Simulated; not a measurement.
# Changed inputs in constrained RPA: K2CuI6 (started from the K2PtCl6 type) (Fm-3m)

Aim: hold the target of a cRPA run on K2CuI6 (started from the K2PtCl6 type) (Fm-3m) and move one thing at a time.

Method: constrained RPA on PBEsol, plane waves, PAW.

The structure was built from a prototype and need not be the compound's stable phase.

## Step 1: Starting point

It takes space group Fm-3m (No. 225, cubic). The conventional cell has a = 10.783 Å, b = 10.783 Å, c = 10.783 Å, α = 90.00°, β = 90.00°, γ = 90.00°. K has 12 I at 3.81 Å nearest. Nearest to Cu lie 6 I at 2.67 Å. Nearest to I lie 1 Cu at 2.67 Å and 4 K at 3.81 Å. Farther neighbours and most contacts between anions are not listed.

Structure file:

```cif
data_structure
_symmetry_space_group_name_H-M 'Fm-3m'
_symmetry_Int_Tables_number 225
_cell_length_a 10.7834
_cell_length_b 10.7834
_cell_length_c 10.7834
_cell_angle_alpha 90.000
_cell_angle_beta 90.000
_cell_angle_gamma 90.000
_cell_volume 1253.93
loop_
_atom_site_label
_atom_site_type_symbol
_atom_site_symmetry_multiplicity
_atom_site_Wyckoff_symbol
_atom_site_fract_x
_atom_site_fract_y
_atom_site_fract_z
_atom_site_occupancy
K1 K 8 c 0.75000 0.25000 0.75000 1
Cu1 Cu 4 a 0.00000 0.00000 0.00000 1
I1 I 24 e 0.74722 0.50000 0.00000 1
```

The structure was relaxed with PBEsol. The structure type comes from a generator and need not be one that this composition takes. The structure was generated from a model, not taken from a measurement. The runs that relaxed it are not among those shown. The program's search for lower electronic states was switched off, so nothing shows that the state found is the lowest. Spin-orbit coupling is left out unless a step names it. The default PAW set here is soft_2. Its files were made with PBE.

## Step 2: Base: Cu d + anion p, bands v22 to c1, 2×2×2 mesh, medium accuracy

Constrained RPA screens the interaction with every transition except those inside the target bands, which a later many-body model would treat itself.

The input, input.yaml:

```yaml
crystal:
  lattice:
    - [5.39172249, 0.0, 5.39172249]
    - [5.39172249, 5.39172249, 0.0]
    - [0.0, 5.39172249, 5.39172249]
  atoms:
    - { symbol: K, position: [0.25, 0.25, 0.25] }
    - { symbol: K, position: [0.75, 0.75, 0.75] }
    - { symbol: Cu, position: [0.0, 0.0, 0.0] }
    - { symbol: I, position: [0.2472174078, 0.2472174078, 0.7527825922] }
    - { symbol: I, position: [0.7527825922, 0.7527825922, 0.2472174078] }
    - { symbol: I, position: [0.2472174078, 0.7527825922, 0.2472174078] }
    - { symbol: I, position: [0.7527825922, 0.2472174078, 0.7527825922] }
    - { symbol: I, position: [0.7527825922, 0.2472174078, 0.2472174078] }
    - { symbol: I, position: [0.2472174078, 0.7527825922, 0.7527825922] }
kpoints:
  mp_grid: { grid: [4, 4, 4] }
hamiltonian:
  xc: pbesol
scf:
  occupations: { method: gaussian, width: 0.08 }
  n_extra_bands: 19
  max_iter: 150
  lower_state_search: "off"
output:
  crpa:
    kmesh: [2, 2, 2]
    target_bands: [v22, c1]
    projections: [{ species: Cu, l: d, shell: 3 }, { species: I, l: p, shell: 5 }]
  local_orbitals:
    kmesh: [4, 4, 4]
    orbitals: [{ species: Cu, l: d, shell: 3 }, { species: I, l: p, shell: 5 }]
    window: { bands: [v22, c1] }
    seedname: lo
```

The run is started by

```console
> dft run input.yaml --threads 4 --pin off --max-ram 14745MiB --backend cpu --events-out ev --progress --plain --runs-dir out
```

Numbers of over 12 decimals in the logs are rounded to 6 here.

The log of the run:

```text
scf.n_extra_bands = 19 over 70 filled bands (N_el = 139.0): the run solves 89 bands
Engine: dft, aarch64-unknown-linux-gnu
Pseudopotentials: kind: paw
Pseudopotential: K, paw, valence charge 9, recommended cutoff 420 eV (normal), K.paw
Pseudopotential: Cu, paw, valence charge 19, recommended cutoff 420 eV (normal), Cu.paw
Pseudopotential: I, paw, valence charge 17, recommended cutoff 420 eV (normal), I.paw
Functional definition: PBEsol
  exchange = pbesol_x
  correlation = pbesol_c
Crystal: 9 atoms, lattice volume = 313.482 Å³
Basis set: ecut = 420 eV, 6183 PW (Γ)
Bands: 89, of which v1, the nominal top of the filled ones, is band 70 counted from 1 (69 counted from 0)
Symmetry: 48 space group operations
Space group: Fm-3m (ITA 225), of the structure as read, at distance tolerance 6.8e-5 Å
k-points: 8 of 64
Non-local potential: K, projectors of the file, l = 0: 3, l = 1: 2, l = 2: 2
Non-local potential: Cu, projectors of the file, l = 0: 3, l = 1: 2, l = 2: 3, l = 3: 1
Non-local potential: I, projectors of the file, l = 0: 2, l = 1: 2, l = 2: 2, l = 3: 2
PAW form: soft (Blöchl's): semilocal exchange-correlation on the pseudo side does not see the compensation charge
PAW frozen core: K, regenerated for the run's functional, and the local potential with it (the file was generated under x = pbe(κ = 0.804, μ = 0.219515), c = pbe(β = 0.066725))
PAW frozen core: Cu, regenerated for the run's functional, and the local potential with it (the file was generated under x = pbe(κ = 0.804, μ = 0.219515), c = pbe(β = 0.066725))
PAW frozen core: I, regenerated for the run's functional, and the local potential with it (the file was generated under x = pbe(κ = 0.804, μ = 0.219515), c = pbe(β = 0.066725))
PAW one-centre angular grid: K, 110 points (default); XC on 64 Gauss nodes
PAW one-centre angular grid: Cu, 590 points (default); XC on 64 Gauss nodes
PAW one-centre angular grid: I, 590 points (default); XC on 64 Gauss nodes
Initial density: superposition of atomic densities (neutral atoms: chi_scale 0, normalization atom), corrected by the library's trained network
Initial wavefunctions: pseudopotential atomic-orbital guess
Functional: x = pbesol(κ = 0.804, μ = 0.123457), c = pbesol(β = 0.046)
SCF iter   1: F=—  HF=-54219.980225 eV  |F-HF|=—  |Δ(HF+E_count)|=         —  Δρ=4.80e-3  dr2=4.48e-2  ethr=1.77e-3  ⟨swp⟩=8.0  Hψ=3143  notcnv=0  defer=80
preconditioner: auto → LDOS  [metal: Δε(μ)=0.069 eV  Ē_g=11.769 eV  σ=0.080 eV  W_gap=0.40  n_scr=64 (ndim 8)  ℏωp=17.2 eV  f_vac=0.057  D(μ)=3.74/eV (n_scr^D=14)  β→1.0]
SCF iter   2: F=—  HF=-54219.982916 eV  |F-HF|=—  |Δ(HF+E_count)|=   2.69e-3  Δρ=4.21e-3  dr2=3.22e-2  ethr=3.22e-5  ⟨swp⟩=2.0  Hψ=1436  notcnv=0  defer=99
[...]
k-point 1: bands = [... 66 lower, 5.6238, 5.6238, 5.7814, 6.2174, 6.2174, 8.7456, 9.8463, 10.4959, ... 15 higher]
  k-point 2: bands = [... 66 lower, 5.3771, 5.5479, 5.5479, 6.1461, 6.1461, 9.6226, 10.3522, 11.0608, ... 15 higher]
  k-point 7: bands = [... 66 lower, 4.8645, 5.3902, 5.3902, 5.5673, 6.0493, 10.2938, 11.3926, 11.5406, ... 15 higher]
--- cRPA (band scheme, projected local orbitals): target bands 49..71 (1-based), 23 Wannier function(s), 2×2×2 mesh, 142 bands' worth read of 147 solved, ecut_chi 136.0 eV, v(q+G=0) probe_charge, pair densities all_electron ---
  bands read: the sum over 142 bands ends inside a degenerate multiplet in 5 slots, whose members it reads at an even weight; the widest, k=0: bands 141 to 143 (counted from 1) at 2/3 each
  χ-basis size per q: N_G = 1138..1158
  window electrons = 43.0000, filled by tetrahedron_uncorrected; constrained ε̄⁻¹(q = 0, 0) head = 0.279524; min gauge Gram eig = 0.6282
  Kanamori averages over each shell's own Wannier functions (sites counted from 0, functions from 1):
  Each shell's averages of U are screened by what lies outside the whole window alone: parameters of one model of all the shells.
    Site 2, 3D, 5 of 5 d orbitals (Wannier functions 1, 2, 3, 4, 5; wannier90's mr 1, 2, 3, 4, 5):
      screened: U = 8.3686 eV, U' = 6.8100 eV, J = 0.7793 eV
      screened, to within: U = 2.4e-2 eV, U' = 2.4e-2 eV, J = 1.5e-3 eV
      bare: V = 27.1877 eV, V' = 25.3067 eV, J = 0.9383 eV
    Site 3, 5P, 3 of 3 p orbitals (Wannier functions 6, 7, 8; wannier90's mr 1, 2, 3):
      screened: U = 4.3123 eV, U' = 3.5357 eV, J = 0.3658 eV
      screened, to within: U = 7.7e-3 eV, U' = 7.7e-3 eV, J = 9.8e-4 eV
      bare: V = 10.4553 eV, V' = 9.2101 eV, J = 0.5865 eV
    Site 4, 5P, 3 of 3 p orbitals (Wannier functions 9, 10, 11; wannier90's mr 1, 2, 3):
      screened: U = 4.3123 eV, U' = 3.5357 eV, J = 0.3658 eV
      screened, to within: U = 7.7e-3 eV, U' = 7.7e-3 eV, J = 9.8e-4 eV
      bare: V = 10.4553 eV, V' = 9.2101 eV, J = 0.5865 eV
    Site 5, 5P, 3 of 3 p orbitals (Wannier functions 12, 13, 14; wannier90's mr 1, 2, 3):
      screened: U = 4.3123 eV, U' = 3.5357 eV, J = 0.3658 eV
      screened, to within: U = 7.7e-3 eV, U' = 7.7e-3 eV, J = 9.8e-4 eV
      bare: V = 10.4553 eV, V' = 9.2101 eV, J = 0.5865 eV
    Site 6, 5P, 3 of 3 p orbitals (Wannier functions 15, 16, 17; wannier90's mr 1, 2, 3):
      screened: U = 4.3123 eV, U' = 3.5357 eV, J = 0.3658 eV
      screened, to within: U = 7.7e-3 eV, U' = 7.7e-3 eV, J = 9.8e-4 eV
      bare: V = 10.4553 eV, V' = 9.2101 eV, J = 0.5865 eV
    Site 7, 5P, 3 of 3 p orbitals (Wannier functions 18, 19, 20; wannier90's mr 1, 2, 3):
      screened: U = 4.3123 eV, U' = 3.5357 eV, J = 0.3658 eV
      screened, to within: U = 7.7e-3 eV, U' = 7.7e-3 eV, J = 9.8e-4 eV
      bare: V = 10.4553 eV, V' = 9.2101 eV, J = 0.5865 eV
    Site 8, 5P, 3 of 3 p orbitals (Wannier functions 21, 22, 23; wannier90's mr 1, 2, 3):
      screened: U = 4.3123 eV, U' = 3.5357 eV, J = 0.3658 eV
      screened, to within: U = 7.7e-3 eV, U' = 7.7e-3 eV, J = 9.8e-4 eV
      bare: V = 10.4553 eV, V' = 9.2101 eV, J = 0.5865 eV
  Hermiticity witness max|P − P†| over intra, direct and exchange elements: 2.53e-14 eV (screened), 1.46e-16 eV (bare)
  Reality witness max|Im| over intra, direct and exchange elements: 1.25e-12 eV (screened), 6.54e-16 eV (bare)
[key lines of the parts left out:]
SCF converged after 8 iterations
Free energy (F): -54219.972509 eV
Fermi energy:    5.835641 eV
```

Elapsed: 4.9 min, on 4 threads of Arm Neoverse V2, shared host; peak memory 2.6 GiB.

In the SCF lines HF is the Harris–Foulkes energy and dr2 the Hartree energy of the density residual, in eV; the loop may stop once dr2 is under the threshold and the program's other checks hold. Hψ counts applications of the Hamiltonian.

Numbers from this step:

| Quantity | Value |
| --- | --- |
| U | 8.369 eV |
| U prime (inter-orbital) | 6.810 eV |
| J | 0.7793 eV |
| bare V | 27.19 eV |
| bare J | 0.9383 eV |
| stated bound on U | 0.02397 eV |
| U over bare V | 0.3078 |
| electrons in the window | 43 |
| head of the constrained inverse dielectric matrix | 0.2795 |
| least eigenvalue of the projection's overlap | 0.6282 |
| target functions | 23 |
| bands in the sums | 142 |
| r.m.s. miss of the model bands | 0.001081 eV |
| width of the target bands | 5.857 eV |
| weight of the projected orbitals in the window | 0.9629 |

On the Cu d shell, screening brings the on-site interaction from 27.2 eV down to U = 8.37 eV.

## Step 3: Changed: accuracy low

Changes to input.yaml since step 2:

```diff
@@ -29,6 +29,2 @@
     projections: [{ species: Cu, l: d, shell: 3 }, { species: I, l: p, shell: 5 }]
-  local_orbitals:
-    kmesh: [4, 4, 4]
-    orbitals: [{ species: Cu, l: d, shell: 3 }, { species: I, l: p, shell: 5 }]
-    window: { bands: [v22, c1] }
-    seedname: lo
+    accuracy: low
```

The log of the run:

```text
[...]
Crystal: 9 atoms, lattice volume = 313.482 Å³
Basis set: ecut = 420 eV, 6183 PW (Γ)
Bands: 89, of which v1, the nominal top of the filled ones, is band 70 counted from 1 (69 counted from 0)
Symmetry: 48 space group operations
[...]
k-points: 8 of 64
[...]
SCF iter   1: F=—  HF=-54219.980225 eV  |F-HF|=—  |Δ(HF+E_count)|=         —  Δρ=4.80e-3  dr2=4.48e-2  ethr=1.77e-3  ⟨swp⟩=8.0  Hψ=3143  notcnv=0  defer=80
[...]
SCF iter   8: F=-54219.972509 eV  HF=-54219.972509 eV  |F-HF|=8.31e-9  |Δ(HF+E_count)|=   1.91e-7  Δρ=6.06e-6  dr2=5.84e-8  ethr=7.19e-11  ⟨swp⟩=13.8  Hψ=3791  notcnv=0
SCF 1 converged in 8 iterations: F = -54219.972509 eV  dr2 = 5.84e-8
[...]
NSCF: frozen V_eff on 3 k-points
[...]
cRPA screening: q 1/8
cRPA screening: q 2/8
cRPA screening: q 5/8 (q-point 4)
cRPA screening: q 8/8
SCF converged after 8 iterations
Free energy (F): -54219.972509 eV
[...]
bare: V = 10.4553 eV, V' = 9.2101 eV, J = 0.5865 eV
    Site 5, 5P, 3 of 3 p orbitals (Wannier functions 12, 13, 14; wannier90's mr 1, 2, 3):
      screened: U = 4.3125 eV, U' = 3.5359 eV, J = 0.3658 eV
      screened, to within: U = 4.9e-2 eV, U' = 4.9e-2 eV, J = 5.0e-3 eV
      bare: V = 10.4553 eV, V' = 9.2101 eV, J = 0.5865 eV
    Site 6, 5P, 3 of 3 p orbitals (Wannier functions 15, 16, 17; wannier90's mr 1, 2, 3):
      screened: U = 4.3125 eV, U' = 3.5359 eV, J = 0.3658 eV
      screened, to within: U = 4.9e-2 eV, U' = 4.9e-2 eV, J = 5.0e-3 eV
      bare: V = 10.4553 eV, V' = 9.2101 eV, J = 0.5865 eV
    Site 7, 5P, 3 of 3 p orbitals (Wannier functions 18, 19, 20; wannier90's mr 1, 2, 3):
      screened: U = 4.3125 eV, U' = 3.5359 eV, J = 0.3658 eV
      screened, to within: U = 4.9e-2 eV, U' = 4.9e-2 eV, J = 5.0e-3 eV
      bare: V = 10.4553 eV, V' = 9.2101 eV, J = 0.5865 eV
    Site 8, 5P, 3 of 3 p orbitals (Wannier functions 21, 22, 23; wannier90's mr 1, 2, 3):
      screened: U = 4.3125 eV, U' = 3.5359 eV, J = 0.3658 eV
      screened, to within: U = 4.9e-2 eV, U' = 4.9e-2 eV, J = 5.0e-3 eV
      bare: V = 10.4553 eV, V' = 9.2101 eV, J = 0.5865 eV
[...]
[key lines of the parts left out:]
Fermi energy:    5.835641 eV
```

Run time: 4.3 min. Hardware: 4 threads; peak memory 2.5 GiB; 16 min of CPU time.

This step gave:

```yaml
u: 8.368 eV
u_prime_inter_orbital: 6.810 eV
j: 0.7793 eV
bare_v: 27.19 eV
bare_j: 0.9383 eV
stated_bound_on_u: 0.09483 eV
u_over_bare_v: 0.3078
electrons_in_the_window: 43
head_of_the_constrained_inverse_dielectric_matrix: 0.2795
least_eigenvalue_of_the_projection_s_overlap: 0.6282
target_functions: 23
bands_in_the_sums: 142
width_of_the_target_bands: 5.857 eV
weight_of_the_projected_orbitals_in_the_window: 0.9629
```

On the Cu d shell, screening brings the on-site interaction from 27.2 eV down to U = 8.37 eV.

## Step 4: Changed: smooth pair densities

Changes to input.yaml since step 3:

```diff
@@ -29,2 +29,2 @@
     projections: [{ species: Cu, l: d, shell: 3 }, { species: I, l: p, shell: 5 }]
-    accuracy: low
+    pair_densities: pseudo
```

The log of the run:

```text
[...]
Crystal: 9 atoms, lattice volume = 313.482 Å³
Basis set: ecut = 420 eV, 6183 PW (Γ)
Bands: 89, of which v1, the nominal top of the filled ones, is band 70 counted from 1 (69 counted from 0)
Symmetry: 48 space group operations
[...]
k-points: 8 of 64
[...]
screened, sum over states alone: U = 4.5318 eV, U' = 3.5760 eV, J = 0.4477 eV
      bare: V = 10.4553 eV, V' = 9.2101 eV, J = 0.5865 eV
    Site 8, 5P, 3 of 3 p orbitals (Wannier functions 21, 22, 23; wannier90's mr 1, 2, 3):
      screened: U = 4.3264 eV, U' = 3.5329 eV, J = 0.3737 eV
      screened, to within: U = 1.8e-3 eV, U' = 1.8e-3 eV, J = 5.0e-4 eV
      screened, sum over states alone: U = 4.5318 eV, U' = 3.5760 eV, J = 0.4477 eV
      bare: V = 10.4553 eV, V' = 9.2101 eV, J = 0.5865 eV
[...]
[key lines of the parts left out:]
SCF converged after 8 iterations
Free energy (F): -54219.972509 eV
Fermi energy:    5.835641 eV
```

The job ended after 6.3 min (4 threads; peak memory 2.6 GiB; 24 min of CPU time).

Numbers from this step:

| Item | Value |
| --- | --- |
| U | 8.490 eV |
| U prime (inter-orbital) | 6.793 eV |
| J | 0.8491 eV |
| bare V | 27.19 eV |
| bare J | 0.9383 eV |
| stated bound on U | 0.007559 eV |
| U over bare V | 0.3123 |
| electrons in the window | 43 |
| head of the constrained inverse dielectric matrix | 0.2797 |
| least eigenvalue of the projection's overlap | 0.6282 |
| target functions | 23 |
| bands in the sums | 142 |
| width of the target bands | 5.857 eV |
| weight of the projected orbitals in the window | 0.9629 |

On the Cu d shell, screening brings the on-site interaction from 27.2 eV down to U = 8.49 eV.

## Step 5: Changed: sums without a band count

Changes to input.yaml since step 4:

```diff
@@ -29,2 +29,2 @@
     projections: [{ species: Cu, l: d, shell: 3 }, { species: I, l: p, shell: 5 }]
-    pair_densities: pseudo
+    accuracy: sum_over_states
```

The log of the run:

```text
Error: 2 input errors — fix all and re-run
  1. invalid value for `output.crpa.n_empty_bands`: is left out, and the sums over bands alone (accuracy: sum_over_states under output.crpa) have no default for it, since their result follows it; type one, or take accuracy: low, medium or high under output.crpa
  2. invalid value for `output.crpa.ecut_chi`: is left out, and the sums over bands alone (accuracy: sum_over_states under output.crpa) have no default for it, since their result follows it; type one, or take accuracy: low, medium or high under output.crpa
```

Wall time 0.1 s (4 threads); peak memory 0.091 GiB.

The input was rejected at the start.

The program's message: “Error: 2 input errors — fix all and re-run”

The fault put into this input: sums without a band count.

(Continued in part 2 of 2.)

[Paths, hosts, dates, memory and timing lines, banners, echoed tables and standing remarks are left out of the program output.]

[Logs are printed without paths, hosts, clocks, repeated set-up lines and the standing remarks that a program may print on its own settings, such as how far it seeks lower states.]

[Runs of the session that timed out or met a known fault of the program may be left out.]

[Hosts, paths, dates, database ids (printed as entryN), source tags and the programs' standing remarks are cut or masked in the printed files.]
